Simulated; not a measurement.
**Bands, cutoff and cost in G0W0 for WSe2 (layered bulk) (P6_3/mmc)**

Aim: see how the G0W0 gap of WSe2 (layered bulk) (P6_3/mmc) on PBEsol moves with empty bands and screening cutoff, and what each rung costs.

Method: G0W0 on PBEsol, plane waves, PAW; PAW set soft_1.

## 1. The starting structure

Symmetry: P6_3/mmc, No. 194, hexagonal system. Conventional cell: a = 3.231 Å, b = 3.231 Å, c = 12.414 Å, α = 90.00°, β = 90.00°, γ = 120.00°. Nearest to W lie 6 Se at 2.51 Å. Se has 3 W at 2.51 Å nearest. Farther neighbours and most contacts between anions are not listed.

The structure was relaxed with PBEsol-D3(BJ). The runs that relaxed it are not among those shown. Spin-orbit coupling is left out unless a step names it.

## 2. 118 empty bands, screening to 60 eV

G0W0 replaces the xc potential by the self-energy, built once from these orbitals. Only a window of levels is corrected, while the sums run over the empty bands that the input names. This step takes PAW set soft_1 files.

input.yaml

```yaml
crystal:
  lattice:
    - [3.2306754271, 0.0, 0.0]
    - [-1.6153377135, 2.7978469912, 0.0]
    - [0.0, 0.0, 12.4136638]
  atoms:
    - { symbol: W, position: [0.3333333333, 0.6666666667, 0.25] }
    - { symbol: Se, position: [0.6666666667, 0.3333333333, 0.3854146476] }
    - { symbol: Se, position: [0.6666666667, 0.3333333333, 0.1145853524] }
    - { symbol: W, position: [0.6666666667, 0.3333333333, 0.75] }
    - { symbol: Se, position: [0.3333333333, 0.6666666667, 0.8854146476] }
    - { symbol: Se, position: [0.3333333333, 0.6666666667, 0.6145853524] }
kpoints:
  mp_grid: { grid: [9, 9, 2] }
hamiltonian:
  xc: pbesol
  pseudopotentials: { kind: paw, paw: { folder: soft_1 }, xc_functional: pbe }
scf:
  occupations: { method: fixed }
gw:
  n_empty_bands: 118
  ecut_chi: 60
  qp_bands: [v2, c2]
  qp_kpoints: band_edges
  screening: { model: contour_deformation }
```

On the command line:

```sh
dft run input.yaml --threads 3 --pin off --max-ram 92160MiB --backend cuda --events-out ev --progress --plain --runs-dir out --devices 1 --max-vram 13GiB
```

Numbers of over 12 decimals in the logs are rounded to 6 here.

The program printed:

```text
GPUs: using 1 of 1 available (devices: 1).
Engine: dft, x86_64-unknown-linux-gnu
Pseudopotentials: kind: paw
Pseudopotential: W, paw, valence charge 14, recommended cutoff 420 eV (normal), soft_1/W.paw
Pseudopotential: Se, paw, valence charge 16, recommended cutoff 420 eV (normal), soft_1/Se.paw
Functional definition: PBEsol
  exchange = pbesol_x
  correlation = pbesol_c
device memory: the entry about to start is reckoned to put 2.1 GiB on a device that reports 29.6 GiB free (of which the cap on the GPU budget leaves the run 13.0 GiB)
GPU FFT provider: cuFFT
GPU libraries: cuBLAS 13.8.2, cuFFT 12.4.0, cuSOLVER 12.3.4
Crystal: 6 atoms, lattice volume = 112.206 Å³
Basis set: ecut = 420 eV, 2249 PW (Γ)
Bands: 56, of which v1, the nominal top of the filled ones, is band 46 counted from 1 (45 counted from 0)
Symmetry: 24 space group operations
Space group: P63/mmc (ITA 194), of the structure as read, at distance tolerance 4.8e-5 Å
k-points: 24 of 162
Non-local potential: W, projectors of the file, l = 0: 3, l = 1: 2, l = 2: 2, l = 3: 1
Non-local potential: Se, projectors of the file, l = 0: 2, l = 1: 2, l = 2: 3, l = 3: 1
PAW form: soft (Blöchl's): semilocal exchange-correlation on the pseudo side does not see the compensation charge
PAW frozen core: W, regenerated for the run's functional, and the local potential with it (the file was generated under x = pbe(κ = 0.804, μ = 0.219515), c = pbe(β = 0.066725))
PAW frozen core: Se, regenerated for the run's functional, and the local potential with it (the file was generated under x = pbe(κ = 0.804, μ = 0.219515), c = pbe(β = 0.066725))
PAW one-centre angular grid: W, 590 points (default); XC on 64 Gauss nodes
PAW one-centre angular grid: Se, 590 points (default); XC on 64 Gauss nodes
Initial density: superposition of atomic densities (chi_scale 0.1, normalization cell, long waves kept (reshape's long-wave potential 0.03 eV rms))
Initial wavefunctions: pseudopotential atomic-orbital guess
GPU buffer pool allocated for 51840 grid points (all kernels)
GPU transforms: local potential and band sums: pruned to the plane-wave sphere, on 24×24×90
Functional: x = pbesol(κ = 0.804, μ = 0.123457), c = pbesol(β = 0.046)
SCF iter   1: F=—  HF=-42216.791625 eV  |F-HF|=—  |Δ(HF+E_count)|=         —  Δρ=3.98e-2  dr2=6.88e0  ethr=3.10e-3  ⟨swp⟩=4.7  Hψ=4112  notcnv=0  defer=135
preconditioner: auto → Resta (q_TF=auto, 2.639 Å⁻¹)  ε∞=6.2  [insulator: Δε(μ)=0.821 eV  Ē_g=9.201 eV  n_scr=40 (ndim 8)  ℏωp=21.0 eV  f_vac=0.005  ε∞_Penn≈6.2]
SCF iter   2: F=—  HF=-42215.758387 eV  |F-HF|=—  |Δ(HF+E_count)|=    1.03e0  Δρ=2.36e-2  dr2=8.35e-1  ethr=3.10e-3  ⟨swp⟩=2.2  Hψ=1867  notcnv=0  defer=122
SCF iter   3: F=—  HF=-42215.542222 eV  |F-HF|=—  |Δ(HF+E_count)|=   2.16e-1  Δρ=9.52e-3  dr2=2.39e-1  ethr=9.08e-4  ⟨swp⟩=2.0  Hψ=1711  notcnv=0  defer=161
SCF iter   4: F=—  HF=-42215.488872 eV  |F-HF|=—  |Δ(HF+E_count)|=   5.34e-2  Δρ=2.32e-3  dr2=7.42e-3  ethr=2.60e-4  ⟨swp⟩=2.0  Hψ=1690  notcnv=0  defer=179
SCF iter   5: F=—  HF=-42215.488400 eV  |F-HF|=—  |Δ(HF+E_count)|=   4.72e-4  Δρ=1.04e-3  dr2=1.69e-3  ethr=8.06e-6  ⟨swp⟩=2.0  Hψ=2663  notcnv=0  defer=185
SCF iter   6: F=—  HF=-42215.488616 eV  |F-HF|=—  |Δ(HF+E_count)|=   2.16e-4  Δρ=3.51e-4  dr2=1.30e-4  ethr=1.83e-6  ⟨swp⟩=2.0  Hψ=2380  notcnv=0  defer=189
SCF iter   7: F=—  HF=-42215.488705 eV  |F-HF|=—  |Δ(HF+E_count)|=   8.91e-5  Δρ=7.47e-5  dr2=5.52e-6  ethr=1.41e-7  ⟨swp⟩=2.0  Hψ=1733  notcnv=0  defer=69
SCF iter   8: F=—  HF=-42215.488708 eV  |F-HF|=—  |Δ(HF+E_count)|=   2.99e-6  Δρ=2.60e-5  dr2=6.77e-7  ethr=6.00e-9  ⟨swp⟩=2.3  Hψ=1962  notcnv=0  defer=48
SCF iter   9: F=-42215.488708 eV  HF=-42215.488708 eV  |F-HF|=4.39e-9  |Δ(HF+E_count)|=   5.68e-7  Δρ=6.40e-6  dr2=3.29e-8  ethr=1.09e-10  ⟨swp⟩=9.8  Hψ=4999  notcnv=0
SCF 1 converged in 9 iterations: F = -42215.488708 eV  dr2 = 3.29e-8
  greatest PAW one-centre occupation: 1.000 electrons in one spin orbital (limit 2), on the Se atom at site 4 (counted from 0), in its partial waves of l = 2
device memory: the entry about to start is reckoned to put 2.2 GiB (of the 2.3 GiB reckoned in all, the device holds 0.2 GiB already) on a device that reports 31.0 GiB free (of which the cap on the GPU budget leaves the run 12.8 GiB)
NSCF: frozen V_eff on 24 k-points, pencils in batches of 32, up to order 224
the band table was solved once the SCF had ended and its energy, with any forces and stress, was formed, with the checks that follow a solve (4779 applications of the Hamiltonian). They found nothing against the state; the energy, forces and stress were not computed again (output.eigenvalues in the input reference)
device memory: the entry about to start is reckoned to put 4.0 GiB on a device that reports 38.6 GiB free (of which the cap on the GPU budget leaves the run 13.0 GiB)
NSCF: frozen V_eff on 24 k-points
G₀W₀ screening: q 1/24
[... further progress lines ...]
device memory: the entry about to start is reckoned to put 0.7 GiB on a device that reports 40.9 GiB free (of which the cap on the GPU budget leaves the run 13.0 GiB)
NSCF: frozen V_eff on 1 k-points
device memory: the entry about to start is reckoned to put 0.8 GiB on a device that reports 40.9 GiB free (of which the cap on the GPU budget leaves the run 13.0 GiB)
NSCF: frozen V_eff on 1 k-points
SCF converged after 9 iterations
Free energy (F): -42215.488708 eV
Harris-Foulkes:  -42215.488708 eV  (|F-HF|=4.39e-9)
Internal energy: -42215.488708 eV  (E = F + TS)
E sigma→0 (E₀):  -42215.488708 eV
Fermi energy:    13.983557 eV
--- Per-component energies (eV) ---
  E_band       = -1603.282564
  E_kinetic    = 1295.703898
  E_local      = -11272.072094  (includes V_loc(G=0)·N_el)
  E_nonlocal   = -1455.826510
  E_hartree    = 5871.515348
  E_xc         = -874.490460
  E_vxc        = -829.481553  (∫ρ·V_xc dr)
  E_paw        = -25247.281383  (= ΣΔE_a)
  E_vpaw       = -1084.634950  (= ΣTr[D̂ρ^β])
  E_aug_tail   = -0.001149  (compensation charges beyond the density's cutoff)
  E_ewald      = -10537.513880
  E_core_change = 4.477523  (= ΣΔE_core)
  E_smearing   = -0.000000  (= −TS)
  E_closure    = 0.000000  (closes the sum)
  Σ components = -42215.488708   (vs F -42215.488708, Δ=0.00e0)
--- Band table (eV; the first three rows and the last of 24) ---
  k-point 0: bands = [... 42 lower, 12.5040, 12.5093, 13.2007, 13.9836, 16.6451, 16.6451, 16.6620, 16.6620, ... 6 higher]
  k-point 1: bands = [... 42 lower, 12.4531, 12.4531, 13.7969, 13.7969, 16.6339, 16.6339, 16.6339, 16.6339, ... 6 higher]
  k-point 2: bands = [... 42 lower, 12.3352, 12.5790, 13.2566, 13.5917, 16.1537, 16.3479, 16.3775, 16.4449, ... 6 higher]
  k-point 23: bands = [... 42 lower, 11.0054, 11.0054, 13.4789, 13.4789, 15.4106, 15.4106, 16.1625, 16.1625, ... 6 higher]
--- G₀W₀: contour deformation, 7 samples at zero and on the imaginary axis and 1 off it, 162 q-points, 118 empty bands' worth ---
  eigenvalues of the whole cell's RPA ε∞ on this k-mesh (on a slab, of 1 + 4πα/V) = 9.8530, 15.9361, 15.9361; static W/v taken at q = 0 is 0.073219
  bands read: the sum over 164 bands ends inside a degenerate multiplet in 3 slots, whose members it reads at an even weight; the widest, k=1: bands 163 to 166 (counted from 1) at 2/4 each
  gw.qp_kpoints: band_edges: 16 of 24 stored k-points solved, in 1 pass; an edge of the gap read off the rows below is read off those points alone
    valence top: of the k-points left out ik 16 came nearest to being solved in a further pass, in band 46 (counted from 1, as in the quasiparticle table): it holds the edge there only if its correction is more favourable than any solved in that band by at least 0.745 eV; those differ by 0.275 eV
    conduction bottom: of the k-points left out ik 19 came nearest to being solved in a further pass, in band 47 (counted from 1, as in the quasiparticle table): it holds the edge there only if its correction is more favourable than any solved in that band by at least 0.502 eV; those differ by 0.184 eV
    ik  band        ε_KS         Σx   Σc(E_QP)       V_xc       Z   E_QP_lin       E_QP  E_QP is
     0    45     13.2007   -18.3440     1.9391   -16.4931  0.7834    13.2888    13.2889  root
     0    46     13.9836   -19.4753     0.7842   -19.1022  0.7697    14.3935    14.3946  root
     0    47     16.6451   -14.0107    -3.6918   -18.4478  0.7681    17.4009    17.3903  root
     0    48     16.6451   -14.0107    -3.6918   -18.4478  0.7681    17.4009    17.3903  root
     1    45     13.7969   -19.2033     1.0632   -18.4769  0.7723    14.1328    14.1337  root
     1    46     13.7969   -19.2033     1.0632   -18.4769  0.7723    14.1328    14.1337  root
     1    47     16.6339   -13.9564    -3.6505   -18.3328  0.7665    17.3701    17.3597  root
     1    48     16.6339   -13.9564    -3.6505   -18.3328  0.7665    17.3701    17.3597  root
     2    45     13.2566   -18.4326     1.9285   -16.6052  0.7835    13.3576    13.3578  root
     2    46     13.5917   -19.2940     0.9886   -18.6769  0.7681    13.9620    13.9632  root
     2    47     16.1537   -13.8781    -3.6174   -18.1957  0.7655    16.8638    16.8539  root
     2    48     16.3479   -13.9735    -3.7514   -18.4881  0.7735    17.1212    17.1110  root
     3    45     13.5195   -19.1408     1.2054   -18.2501  0.7708    13.8334    13.8342  root
     3    46     13.5195   -19.1408     1.2054   -18.2501  0.7708    13.8334    13.8342  root
     3    47     16.2968   -13.9784    -3.6653   -18.3646  0.7673    17.0277    17.0176  root
     3    48     16.2968   -13.9784    -3.6653   -18.3646  0.7673    17.0277    17.0176  root
     4    45     12.6141   -18.5508     2.0704   -16.5668  0.7748    12.7004    12.7005  root
     4    46     12.6993   -18.9329     1.4403   -17.7812  0.7585    12.9867    12.9879  root
     4    47     15.2316   -13.6442    -3.4349   -17.7409  0.7746    15.8992    15.8934  root
     4    48     15.9368   -14.3296    -3.4957   -18.5029  0.7645    16.6228    16.6144  root
     6    45     12.3752   -18.6979     1.6673   -17.2749  0.7554    12.6185    12.6194  root
     6    46     12.6045   -19.2007     1.9474   -17.4360  0.7700    12.7868    12.7872  root
     6    47     15.3922   -13.9924    -3.6591   -18.3299  0.7688    16.0775    16.0705  root
     6    48     15.8675   -15.3477    -3.8094   -19.9047  0.7574    16.6259    16.6152  root
[...]
22    45     13.3186   -17.9289     0.8824   -17.3288  0.7664    13.6001    13.6008  root
    22    46     13.7348   -18.7436     0.6976   -18.4030  0.7675    14.0910    14.0918  root
    22    47     15.3878   -11.8686    -3.6340   -16.0828  0.7848    15.9722    15.9680  root
    22    48     15.4097   -15.7243    -3.5113   -19.9996  0.7629    16.1821    16.1737  root
    23    45     13.4789   -18.1269     0.7716   -17.6661  0.7674    13.7889    13.7897  root
    23    46     13.4789   -18.1269     0.7716   -17.6661  0.7674    13.7889    13.7897  root
    23    47     15.4106   -15.7101    -3.5119   -19.9858  0.7630    16.1829    16.1744  root
    23    48     15.4106   -15.7101    -3.5119   -19.9858  0.7630    16.1829    16.1744  root
```

Run time: 53 s. Hardware: 1 × NVIDIA H100 80GB HBM3 (shared by 6 runs) with 3 threads of AMD EPYC 7R13 (Zen 3), shared host; peak memory 1.3 GiB.

Reading the cycles: dr2 is the Hartree energy of the density residual (eV), the measure of convergence; HF is the Harris–Foulkes estimate of the energy, which meets the free energy F at convergence.

This step gave:

- bands summed: 164
- RPA ε∞ on this mesh (eigenvalues): 9.853, 15.94, 15.94
- plane waves in the screening matrix: 111
- q-points in the mesh: 162
- G0W0 gap on the mesh: 1.035 eV
- k of the valence top: 0, 0, 0
- k of the conduction bottom: 0.1111, 0.2222, 0
- starting gap on the mesh: 0.8254 eV
- Z at the valence top: 0.7697
- Z at the conduction bottom: 0.7770
- least direct G0W0 gap on the computed points: 1.876 eV

The gap on the mesh goes from 0.83 eV to 1.04 eV, a correction of +0.21 eV. Between the two edge states, bare exchange in place of the xc potential would open the gap by 4.23 eV, and correlation takes back 4.02 eV.

## 3. 468 empty bands, screening to 150 eV

Bands and screening cutoff are moved together, since each hides the error of the other.

input.yaml: that of step 2 with these lines changed.

```diff
@@ -20,4 +20,4 @@
 gw:
-  n_empty_bands: 118
-  ecut_chi: 60
+  n_empty_bands: 468
+  ecut_chi: 150.0
   qp_bands: [v2, c2]
```

The program printed:

```text
GPUs: using 1 of 1 available (devices: 1).
[...]
GPU FFT provider: cuFFT
GPU libraries: cuBLAS 13.8.2, cuFFT 12.4.0, cuSOLVER 12.3.4
Crystal: 6 atoms, lattice volume = 112.206 Å³
Basis set: ecut = 420 eV, 2249 PW (Γ)
Bands: 56, of which v1, the nominal top of the filled ones, is band 46 counted from 1 (45 counted from 0)
[... 1 set-up line as in the run before ...]
[...]
k-points: 24 of 162
[...]
GPU buffer pool allocated for 51840 grid points (all kernels)
[...]
SCF iter   1: F=—  HF=-42216.791625 eV  |F-HF|=—  |Δ(HF+E_count)|=         —  Δρ=3.98e-2  dr2=6.88e0  ethr=3.10e-3  ⟨swp⟩=4.7  Hψ=4112  notcnv=0  defer=135
[...]
SCF iter   9: F=-42215.488708 eV  HF=-42215.488708 eV  |F-HF|=4.39e-9  |Δ(HF+E_count)|=   5.68e-7  Δρ=6.40e-6  dr2=3.29e-8  ethr=1.09e-10  ⟨swp⟩=9.8  Hψ=4999  notcnv=0
SCF 1 converged in 9 iterations: F = -42215.488708 eV  dr2 = 3.29e-8
[...]
NSCF: frozen V_eff on 24 k-points, pencils in batches of 32, up to order 224
[...]
NSCF: frozen V_eff on 24 k-points
G₀W₀ screening: q 1/24
[... further progress lines ...]
[...]
SCF converged after 9 iterations
Free energy (F): -42215.488708 eV
[...]
Internal energy: -42215.488708 eV  (E = F + TS)
E sigma→0 (E₀):  -42215.488708 eV
Fermi energy:    13.983557 eV
[...]
--- Band table (eV; the first three rows and the last of 24) ---
  k-point 0: bands = [... 42 lower, 12.5040, 12.5093, 13.2007, 13.9836, 16.6451, 16.6451, 16.6620, 16.6620, ... 6 higher]
  k-point 1: bands = [... 42 lower, 12.4531, 12.4531, 13.7969, 13.7969, 16.6339, 16.6339, 16.6339, 16.6339, ... 6 higher]
  k-point 2: bands = [... 42 lower, 12.3352, 12.5790, 13.2566, 13.5917, 16.1537, 16.3479, 16.3775, 16.4449, ... 6 higher]
  k-point 23: bands = [... 42 lower, 11.0054, 11.0054, 13.4789, 13.4789, 15.4106, 15.4106, 16.1625, 16.1625, ... 6 higher]
[...]
0    45     13.2007   -18.3440     1.3844   -16.4931  0.7789    12.7315    12.7343  root
     0    46     13.9836   -19.4753     0.2476   -19.1022  0.7625    13.8579    13.8580  root
     0    47     16.6451   -14.0107    -4.2159   -18.4478  0.7626    16.8671    16.8663  root
     0    48     16.6451   -14.0107    -4.2159   -18.4478  0.7626    16.8671    16.8663  root
     1    45     13.7969   -19.2033     0.5289   -18.4769  0.7656    13.5991    13.5994  root
     1    46     13.7969   -19.2033     0.5289   -18.4769  0.7656    13.5991    13.5994  root
     1    47     16.6339   -13.9564    -4.1765   -18.3328  0.7608    16.8345    16.8338  root
     1    48     16.6339   -13.9564    -4.1765   -18.3328  0.7608    16.8345    16.8338  root
[...]
23    45     13.4789   -18.1269     0.3182   -17.6661  0.7616    13.3362    13.3364  root
    23    46     13.4789   -18.1269     0.3182   -17.6661  0.7616    13.3362    13.3364  root
    23    47     15.4106   -15.7101    -4.0110   -19.9858  0.7545    15.6763    15.6754  root
    23    48     15.4106   -15.7101    -4.0110   -19.9858  0.7545    15.6763    15.6754  root
```

The job ended after 2.2 min (1 × NVIDIA H100 80GB HBM3 (shared by 6 runs) with 3 threads; peak memory 2.5 GiB).

This step gave:

| Property | Result |
| --- | --- |
| bands summed | 514 |
| RPA ε∞ on this mesh (eigenvalues) | 9.734, 15.43, 15.43 |
| plane waves in the screening matrix | 463 |
| q-points in the mesh | 162 |
| G0W0 gap on the mesh | 1.134 eV |
| k of the valence top | 0, 0, 0 |
| k of the conduction bottom | 0.1111, 0.2222, 0 |
| starting gap on the mesh | 0.8254 eV |
| Z at the valence top | 0.7625 |
| Z at the conduction bottom | 0.7711 |
| least direct G0W0 gap on the computed points | 1.994 eV |

Against the run with 9×9×2 mesh, 118 empty bands, screening to 60 eV, PAW set soft_1 files, the gap moves by +0.10 eV.

## 4. The runs together

Times are wall times on 1 × NVIDIA H100 80GB HBM3 (shared by 6 runs) with 3 threads of AMD EPYC 7R13 (Zen 3), shared host, good to a factor of about two.

```csv
mesh,files,frequency,bands summed,cutoff (eV),start (eV),G0W0 (eV),time,host memory (GiB)
9×9×2,PAW set soft_1,contour deformation,164,60,0.825,1.035,53 s,1.3
9×9×2,PAW set soft_1,contour deformation,514,150,0.825,1.134,2.2 min,2.5
```

The parts of the quasiparticle energy at the two band edges (eV; QP = start + Σx + Σc − Vxc):

```csv
run,edge,start,Σx,Σc,Vxc,Z,QP
164 bands,valence top,13.98,-19.48,0.78,-19.10,0.77,14.39
164 bands,conduction bottom,14.81,-13.55,-3.24,-17.41,0.78,15.43
514 bands,valence top,13.98,-19.48,0.25,-19.10,0.76,13.86
514 bands,conduction bottom,14.81,-13.55,-3.67,-17.41,0.77,14.99
```

## 5. Summary of results

| Item | Value |
| --- | --- |
| 164 bands, 60 eV | 1.035 eV |
| 514 bands, 150 eV | 1.134 eV |
| estimated limit in bands and cutoff | 1.18 eV |
| mesh and start | 9×9×2, PBEsol |

**Reading.** A line in one over the bands through the two rungs gives 1.18 eV, +0.05 eV from the top rung; with two points alone it is an unchecked estimate. The rungs stand 0.15 eV (164 bands) and 0.05 eV (514 bands) from it. From 164 to 514 bands the gap moves by +0.10 eV while the time grows 2.4-fold. Σc changes by −0.54 eV at the valence top and −0.44 eV at the conduction bottom, so the levels themselves move more than the gap between them. The 9×9×2 mesh misses a band edge: over a band path and its finer mesh (run apart) the PBEsol gap is 0.71 eV, so the G0W0 gap over the zone may lie about 0.12 eV below its value on the mesh. The many-body steps are scalar-relativistic: spin-orbit coupling is not in them.

[Paths, hosts, dates, memory and timing lines, banners, echoed tables and standing remarks are left out of the program output.]

[Logs are printed without paths, hosts, clocks, repeated set-up lines and the standing remarks that a program may print on its own settings, such as how far it seeks lower states.]

[Runs of the session that timed out or met a known fault of the program may be left out.]

[Cells called generated may have been cut or substituted from an entry of the Crystallography Open Database or the Materials Project.]

[Hosts, paths, dates, database ids (printed as entryN), source tags and the programs' standing remarks are cut or masked in the printed files.]
